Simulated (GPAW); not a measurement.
# STM contrast on 1T-VSe2 monolayer

Wanted: filled- and empty-state images of 1T-VSe2 monolayer, with its work function.

Method: GPAW, PAW setups; layer in a repeated cell with vacuum, relaxation of atoms and in-plane cell, in the first sound run; inputs show where later runs differ, in GPAW 26.7.0.

### Step 1. Starting point

The cell holds 3 atoms: 2 Se and 1 V. Its edges and angles: a = 3.330 Å, b = 3.330 Å, c = 21.492 Å, α = 90.0°, β = 90.0°, γ = 120.0°. Vacuum lies along c.

Structure file:

```cif
data_structure
_symmetry_space_group_name_H-M 'P 1'
_symmetry_Int_Tables_number 1
_cell_length_a 3.3300
_cell_length_b 3.3300
_cell_length_c 21.4918
_cell_angle_alpha 90.000
_cell_angle_beta 90.000
_cell_angle_gamma 120.000
_cell_volume 206.39
loop_
_atom_site_label
_atom_site_type_symbol
_atom_site_fract_x
_atom_site_fract_y
_atom_site_fract_z
_atom_site_occupancy
Se1 Se 0.66667 0.33333 0.41876 1
V2 V 0.00000 0.00000 0.50000 1
Se3 Se 0.33333 0.66667 0.58123 1
```

### Step 2. Relaxation

Forces are removed first; all later runs use this geometry.

File run.py:

```python
import json
import numpy as np
from ase import Atoms
from ase.filters import FrechetCellFilter
from ase.optimize import BFGS
from gpaw import GPAW, PW

slab = Atoms(
    ['Se', 'V', 'Se'],
    positions=[
        [1.66500, 0.96129, 9.00000],
        [0.00000, 0.00000, 10.74588],
        [-0.00000, 1.92258, 12.49177]],
    cell=[[3.33, 0.0, 0.0], [-1.665, 2.88386, 0.0], [0.0, 0.0, 21.4918]],
    pbc=[True, True, True],
    magmoms=[0.0, 1.0, 0.0])

slab.calc = GPAW(mode=PW(600), xc='PBE', kpts={'size': (12, 12, 1), 'gamma': True},
                 occupations={'name': 'fermi-dirac', 'width': 0.05}, nbands='160%',
                 convergence={'density': 1e-05}, maxiter=200,
                 symmetry={'tolerance': 1e-3}, txt='slab.txt')
result = {}
# The in-plane cell is free; stress needs a cell that repeats along all three vectors
path = []
opt = BFGS(FrechetCellFilter(slab, mask=[1, 1, 0, 0, 0, 1]), maxstep=0.2)
opt.attach(lambda: path.append((slab.get_potential_energy(), slab.positions.tolist(), slab.get_forces().tolist())))
result['relaxed'] = bool(opt.run(fmax=0.02, steps=45))
result['path'] = path
result['cell'] = slab.cell.tolist()
print('in-plane lattice', slab.cell.cellpar().round(4)[[0, 1, 5]])
energy = slab.get_potential_energy()
fermi = slab.calc.get_fermi_level()
v = slab.calc.get_electrostatic_potential().mean((0, 1)) - fermi
n = slab.calc.get_pseudo_density().mean((0, 1))
L = slab.cell[2, 2]
z = np.arange(len(v)) * L / len(v)
low, high = slab.positions[:, 2].min(), slab.positions[:, 2].max()
below, above = np.interp([low - 6.8, high + 6.8], z, v)
slopes = [np.interp(x, z, np.gradient(v, z)) for x in (low - 6.8, high + 6.8)]
eps = np.array([[slab.calc.get_eigenvalues(k, s) for k in range(len(slab.calc.get_ibz_k_points()))]
                for s in range(slab.calc.get_number_of_spins())]) - fermi
top, bottom = eps[eps < 0].max(), eps[eps > 0].min()
dipole = slab.get_dipole_moment()[2]
print(f'energy {energy:.4f} eV, Fermi level {fermi:.4f} eV, dipole {dipole:.5f} e A')
print(f'potential 6.8 A off the faces, from the Fermi level: lower {below:.4f} eV, upper {above:.4f} eV')
print(f'slope of the potential there: lower {slopes[0]:.5f}, upper {slopes[1]:.5f} eV/A')
print(f'nearest levels on the mesh: {top:.4f} and {bottom:.4f} eV')
print('magnetic moment', round(slab.get_magnetic_moment(), 3))
result.update(energy=energy, fermi=fermi, dipole=dipole, below=below, above=above, slopes=slopes, edges=[top, bottom],
              z=z.tolist(), v=v.tolist(), n=n.tolist(), positions=slab.positions.tolist(),
              forces=slab.get_forces(apply_constraint=False).tolist(), moments=slab.get_magnetic_moments().tolist())
json.dump(result, open('result.json', 'w'))
```

Launch:

```console
$ OMP_NUM_THREADS=1 OPENBLAS_NUM_THREADS=1 python run.py
```

The program printed:

```text
Step          Energy          fmax
BFGS:    0      -17.307121        1.602522
BFGS:    1      -17.382330        1.388823
BFGS:    2      -17.548108        0.485564
BFGS:    3      -17.562707        0.245250
BFGS:    4      -17.565197        0.238245
BFGS:    5      -17.580257        0.055765
BFGS:    6      -17.580691        0.010708
in-plane lattice [  3.3516   3.3516 120.    ]
energy -17.5745 eV, Fermi level -1.5482 eV, dipole -0.00015 e A
potential 6.8 A off the faces, from the Fermi level: lower 4.9996 eV, upper 5.0009 eV
slope of the potential there: lower -0.00028, upper -0.00027 eV/A
nearest levels on the mesh: -0.0121 and 0.0268 eV
magnetic moment 0.697
```

Run time: 6.6 min. Hardware: 1 thread of INTEL XEON PLATINUM 8581C at 2.30GHz (Emerald Rapids), shared host; peak memory 0.5 GiB.

This step gave:

```yaml
dipole_along_the_normal: -1.47e-4 e·Å
levels_nearest_the_fermi_level_on_the_mesh: -0.01214, 0.02684 eV from the Fermi level
site_moments: -0.03857, 0.7121, -0.03857 μB
sum_of_the_site_moments: 0.6350 μB
```

Electrostatic potential energy of an electron (without an applied field's), less the Fermi level, planar mean against z:

| z (Å) | electrostatic potential energy of an electron (without an applied field's), less the Fermi level, planar mean (eV) |
| --- | --- |
| 0 | 5.00 |
| 1 | 5.00 |
| 2 | 5.00 |
| 3 | 5.00 |
| 4 | 5.00 |
| 5 | 5.00 |
| 6 | 4.99 |
| 7 | 4.92 |
| 8 | 3.42 |
| 9 | -17.0 |
| 10 | -4.68 |
| 11 | -10.9 |
| 12 | -12.8 |
| 13 | -1.77 |
| 14 | 4.66 |
| 15 | 4.98 |
| 16 | 5.00 |
| 17 | 5.00 |
| 18 | 5.00 |
| 19 | 5.00 |
| 20 | 5.00 |
| 21 | 5.00 |

The pseudo valence density, planar mean oscillates, so the rows of the table below give means over windows of 1 Å about each position, cut where the curve ends. Its maxima inside the range that stand out by 2 % of the span (Å: e/Å³): 8.8: 0.375, 9.6: 0.444, 10.7: 1.49, 11.9: 0.444, 12.7: 0.375. Its minima: 9.1: 0.214, 10.0: 0.391, 11.5: 0.391, 12.4: 0.214.

Table of pseudo valence density, planar mean by z; means over each step:

z (Å), pseudo valence density, planar mean (e/Å³) and a bar:
```
        5       0.00 
        6       0.00 
        7       0.01 
        8       0.10 ###
        9       0.31 #########
       10       0.53 ################
       11       0.99 ##############################
       12       0.35 ###########
       13       0.24 #######
       14       0.03 #
       15       0.00 
       16       0.00
```

Site moment by atom:

| atom | site moment (μB) |
| --- | --- |
| Se1 | -0.039 |
| V2 | 0.712 |
| Se3 | -0.039 |

The relaxation lowered the energy of the cell by 0.274 eV (energies extrapolated to zero smearing; the optimiser's log prints free energies). The largest force left on a free atom is 0.011 eV/Å.

### Step 3. Plane waves, PBE

With the geometry fixed, the planar mean of the potential gives the vacuum level on each side.

This step: GPAW, PAW setups; slab in vacuum (GPAW 26.7.0).

The cell differs from the one that the last finished run ended in (c 21.492 → 21.155 Å).

File run.py:

```python
import json
import numpy as np
from ase import Atoms
from ase.dft.stm import STM
from gpaw import GPAW, PW

slab = Atoms(
    ['Se', 'V', 'Se'],
    positions=[
        [1.67580, 0.96752, 9.00000],
        [-0.00000, 0.00000, 10.57771],
        [-0.00000, 1.93505, 12.15542]],
    cell=[[3.35159, 0.0, 0.0], [-1.6758, 2.90256, 0.0], [0.0, 0.0, 21.1554]],
    pbc=[True, True, False],
    magmoms=[0.0, 1.0, 0.0])

slab.calc = GPAW(mode=PW(400), xc='PBE', kpts={'size': (12, 12, 1), 'gamma': True},
                 occupations={'name': 'fermi-dirac', 'width': 0.05}, nbands='160%',
                 convergence={'density': 1e-05}, maxiter=200,
                 poissonsolver={'dipolelayer': 'xy'},
                 symmetry={'tolerance': 1e-3}, txt='slab.txt')
result = {}
energy = slab.get_potential_energy()
fermi = slab.calc.get_fermi_level()
v = slab.calc.get_electrostatic_potential().mean((0, 1)) - fermi
n = slab.calc.get_pseudo_density().mean((0, 1))
L = slab.cell[2, 2]
z = np.arange(len(v)) * L / len(v)
low, high = slab.positions[:, 2].min(), slab.positions[:, 2].max()
below, above = np.interp([low - 6.8, high + 6.8], z, v)
slopes = [np.interp(x, z, np.gradient(v, z)) for x in (low - 6.8, high + 6.8)]
eps = np.array([[slab.calc.get_eigenvalues(k, s) for k in range(len(slab.calc.get_ibz_k_points()))]
                for s in range(slab.calc.get_number_of_spins())]) - fermi
top, bottom = eps[eps < 0].max(), eps[eps > 0].min()
dipole = slab.get_dipole_moment()[2]
print(f'energy {energy:.4f} eV, Fermi level {fermi:.4f} eV, dipole {dipole:.5f} e A')
print(f'potential 6.8 A off the faces, from the Fermi level: lower {below:.4f} eV, upper {above:.4f} eV')
print(f'slope of the potential there: lower {slopes[0]:.5f}, upper {slopes[1]:.5f} eV/A')
print(f'nearest levels on the mesh: {top:.4f} and {bottom:.4f} eV')
print('magnetic moment', round(slab.get_magnetic_moment(), 3))
result.update(energy=energy, fermi=fermi, dipole=dipole, below=below, above=above, slopes=slopes, edges=[top, bottom],
              z=z.tolist(), v=v.tolist(), n=n.tolist(), positions=slab.positions.tolist(),
              forces=slab.get_forces(apply_constraint=False).tolist(), moments=slab.get_magnetic_moments().tolist())

# Images need the states of the whole zone, up to time reversal
slab.calc = slab.calc.fixed_density(symmetry={'point_group': False}, txt='states.txt', nbands='250%',
                                    convergence={'bands': 'CBM+1.8'})
stm = STM(slab)
result['stm'] = []
for bias in [-2.0, -1.0, 1.5]:
    height = high + 4.0
    current = stm.get_averaged_current(bias, height)
    x, y, h = stm.scan(bias, current)
    i, f = divmod(height / L * stm.ldos.shape[2], 1)
    I = abs((1 - f) * stm.ldos[:, :, int(i)] + f * stm.ldos[:, :, int(i) + 1])
    print(f'bias {bias} V: mean current at 4.0 A {current:.4e}, corrugation {np.ptp(h):.4f} A')
    result['stm'].append(dict(bias=bias, current=current, h=(h - high).tolist(), I=I.tolist()))
json.dump(result, open('result.json', 'w'))
```

The program printed:

```text
energy -17.5389 eV, Fermi level -1.4943 eV, dipole 0.00035 e A
potential 6.8 A off the faces, from the Fermi level: lower 5.0034 eV, upper 4.9998 eV
slope of the potential there: lower -0.00001, upper 0.00001 eV/A
nearest levels on the mesh: -0.0129 and 0.0263 eV
magnetic moment 0.696
bias -2.0 V: mean current at 4.0 A 1.1090e-05, corrugation 0.1628 A
bias -1.0 V: mean current at 4.0 A 3.0432e-06, corrugation 0.2035 A
bias 1.5 V: mean current at 4.0 A 2.2960e-05, corrugation 0.0516 A
```

The job ended after 1.9 min (1 thread; peak memory 0.64 GiB).

This step gave:

| Property | Result |
| --- | --- |
| dipole along the normal | 3.45e-4 e·Å |
| levels nearest the Fermi level on the mesh | -0.01289, 0.02630 eV from the Fermi level |
| upper work function | 5.000 eV |
| lower work function | 5.003 eV |
| site moments | -0.03842, 0.7100, -0.03842 μB |
| corrugation -2 | 0.1628 Å |
| corrugation -1 | 0.2035 Å |
| corrugation 1.5 | 0.05155 Å |
| sum of the site moments | 0.6332 μB |

Table of electrostatic potential energy of an electron (without an applied field's), less the Fermi level, planar mean by z:

z (Å), electrostatic potential energy of an electron (without an applied field's), less the Fermi level, planar mean (eV) and a bar from the least value:
```
      0.0        5.0 ##############################
      0.5        5.0 ##############################
      1.0        5.0 ##############################
      1.5        5.0 ##############################
      2.0        5.0 ##############################
      2.5        5.0 ##############################
      3.0        5.0 ##############################
      3.5        5.0 ##############################
      4.0        5.0 ##############################
      4.5        5.0 ##############################
      5.0        5.0 ##############################
      5.5        5.0 ##############################
      6.0        5.0 ##############################
      6.5        5.0 ##############################
      7.0        4.9 ##############################
      7.5        4.4 #############################
      8.0        2.4 ###########################
      8.5       -6.0 #################
      9.0      -19.6 
      9.5       -8.0 ##############
     10.0       -5.8 #################
     10.5      -12.9 ########
     11.0       -8.0 ##############
     11.5       -5.5 #################
     12.0      -17.8 ##
     12.5      -11.0 ##########
     13.0        0.8 #########################
     13.5        4.1 #############################
     14.0        4.8 ##############################
     14.5        5.0 ##############################
     15.0        5.0 ##############################
     15.5        5.0 ##############################
     16.0        5.0 ##############################
     16.5        5.0 ##############################
     17.0        5.0 ##############################
     17.5        5.0 ##############################
     18.0        5.0 ##############################
     18.5        5.0 ##############################
     19.0        5.0 ##############################
     19.5        5.0 ##############################
     20.0        5.0 ##############################
     20.5        5.0 ##############################
     21.0        5.0 ##############################
```

The pseudo valence density, planar mean oscillates, so the rows of the table below give means over windows of 1 Å about each position, cut where the curve ends. Its maxima inside the range that stand out by 2 % of the span (Å: e/Å³): 8.6: 0.374, 9.5: 0.440, 10.6: 1.55, 11.7: 0.440, 12.5: 0.374. Its minima: 9.1: 0.231, 9.7: 0.398, 11.4: 0.398, 12.1: 0.231.

Table of pseudo valence density, planar mean by z; means over each step:

z (Å), pseudo valence density, planar mean (e/Å³) and a bar:
```
        5       0.00 
        6       0.00 
        7       0.01 
        8       0.15 ######
        9       0.33 ############
       10       0.69 #########################
       11       0.84 ##############################
       12       0.34 ############
       13       0.20 #######
       14       0.02 #
       15       0.00 
       16       0.00
```

Tip height over the top atom over a1 and a2. Sample bias -2 V, constant current at the mean current 4.0 Å over the top atom.

Ten even steps from '_' (3.92 Å) to '@' (4.09 Å):
```
__..::--==++********++==--::..__
..::--++****######****++--::....
::--++**##%%%%%%%%##**++--::....
--==**##%%@@@@@@%%##**==--::::::
==++**%%@@@@@@@@%%**++==--::::--
++**##%%@@@@@@%%##**++----::----
++**##%%@@@@%%##**++==--------==
++**##%%%%%%##**++==----::----==
++****####****++==----::::----==
++++******++++==----::::::----==
====++++====------::::::::------
----------------::::::::::------
::::::::::::::------------::::::
........::::--------------::::..
____....::----========----::....
____..::--==++++++++++==--::..__
```
Columns: a1 from 0 to 0.938; rows upwards: a2 from 0 to 0.938.

Local density of states summed over the bias window over a1 and a2. Sample bias -2 V, constant height 4.0 Å over the top atom.

Ten even steps from '0' (0.91 × 1e-5 arbitrary) to '9' (1.40 × 1e-5 arbitrary):
```
0013456666543100
1134567776543110
1345788887543111
2457899987542111
3568999986532222
4678999876432223
5678998765322223
5678887653222223
5667766532211223
4555554322111223
3444433221111223
2333222221112222
1111122222222221
1011122222222211
0001123333332110
0011234555432110
```
Columns: a1 from 0 to 0.938; rows upwards: a2 from 0 to 0.938.

Tip height over the top atom over a1 and a2. Sample bias -1 V, constant current at the mean current 4.0 Å over the top atom.

Ten even steps from '0' (3.88 Å) to '9' (4.09 Å):
```
1244566776654421
2456677777665422
3467788887764333
4567899987654333
5678999987654444
6678999876655555
6778998776544445
6778887765444445
6677776654444445
6667666544454445
5566555444554445
4454445444444454
3443345444444543
2223345444445433
1123345555554332
0123456666654321
```
Columns: a1 from 0 to 0.938; rows upwards: a2 from 0 to 0.938.

Local density of states summed over the bias window over a1 and a2. Sample bias -1 V, constant height 4.0 Å over the top atom.

Ten even steps from '_' (2.37 × 1e-6 arbitrary) to '@' (3.76 × 1e-6 arbitrary):
```
__..::--==++**####**++==--::..__
..::==++**####%%####**++==::....
::--++**##%%%%%%%%##**++--::....
--==**##@@@@@@@@@@##**==--::::::
==++##%%@@@@@@@@%%##++==--------
++**##%%@@@@@@%%##**++==--==--==
++##%%%%@@@@%%%%##++==--------==
**####%%@@%%####**==----------==
++**########**++==------------==
++++******++++==------==------==
====++++======------====------==
----==--------------------------
::::::::::--==------------==--::
........::------------------::..
____....::--============--::....
____..::--==++++**++++==--::..__
```
Columns: a1 from 0 to 0.938; rows upwards: a2 from 0 to 0.938.

[end of part 1 of 2]

[Logs are printed without paths, hosts, clocks, repeated set-up lines and the standing remarks that a program may print on its own settings, such as how far it seeks lower states.]

[Hosts, paths, dates, database ids (printed as entryN), source tags and the programs' standing remarks are cut or masked in the printed files.]
